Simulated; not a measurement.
```
! title: 1T-CdBr2 bilayer (AA) in a perpendicular field
! method: plane-wave DFT, PBE-D3(BJ), built-in PAW (and 10 further levels or steps)
! program: unnamed code
! settings of one run: cutoff 420 eV, 12×12×1 k-mesh, smearing width 0.02585 eV, 2 layers, stack 1T-CdBr2 bilayer (AA), PAW set soft 2
! cost: 19 runs, 5.8 min in all on 4 threads of Intel Xeon Platinum 8488C (Sapphire Rapids), shared host (the runs of this entry)
! notes: The program’s warnings: xc potential rough in thin density. Across the functionals the thickness runs from 8.97 to 9.34 Å; those runs use a coarser k-mesh, so they are to be compared with each other. Semilocal functionals give gaps that are too small, and excitons are not included. Spin-orbit coupling is left out, which matters for the bands of elements this heavy.
! gap without field: 3.06 eV
! ionisation energy, upper face: 7.20 eV
! electron affinity, upper face: 4.13 eV
! equivalent conductor thickness, atoms held: 9.24 Å
! equivalent conductor thickness, atoms relaxed: 9.91 Å
! equivalent conductor thickness, LDA: 9.34 Å
! equivalent conductor thickness, PBE: 9.25 Å
! equivalent conductor thickness, r2SCAN: 9.02 Å
! equivalent conductor thickness, HSE06: 8.97 Å
CELL_PARAMETERS angstrom
3.99600 0.00000 0.00000
-1.99800 3.46064 0.00000
0.00000 0.00000 27.47199
ATOMIC_POSITIONS crystal
Br 0.66667 0.33333 0.32761
Cd 0.00000 0.00000 0.38532
Br 0.33333 0.66667 0.44276
Br 0.66667 0.33333 0.55724
Cd 0.00000 0.00000 0.61468
Br 0.33333 0.66667 0.67239
```

[Logs are printed without paths, hosts, clocks, repeated set-up lines and the standing remarks that a program may print on its own settings, such as how far it seeks lower states.]

[Hosts, paths, dates, database ids (printed as entryN), source tags and the programs' standing remarks are cut or masked in the printed files.]

[Maps of the electrostatic potential energy from the program leave out the sawtooth potential of an applied field or a dipole correction, so their vacuum need not be flat; planar profiles and work functions include it.]
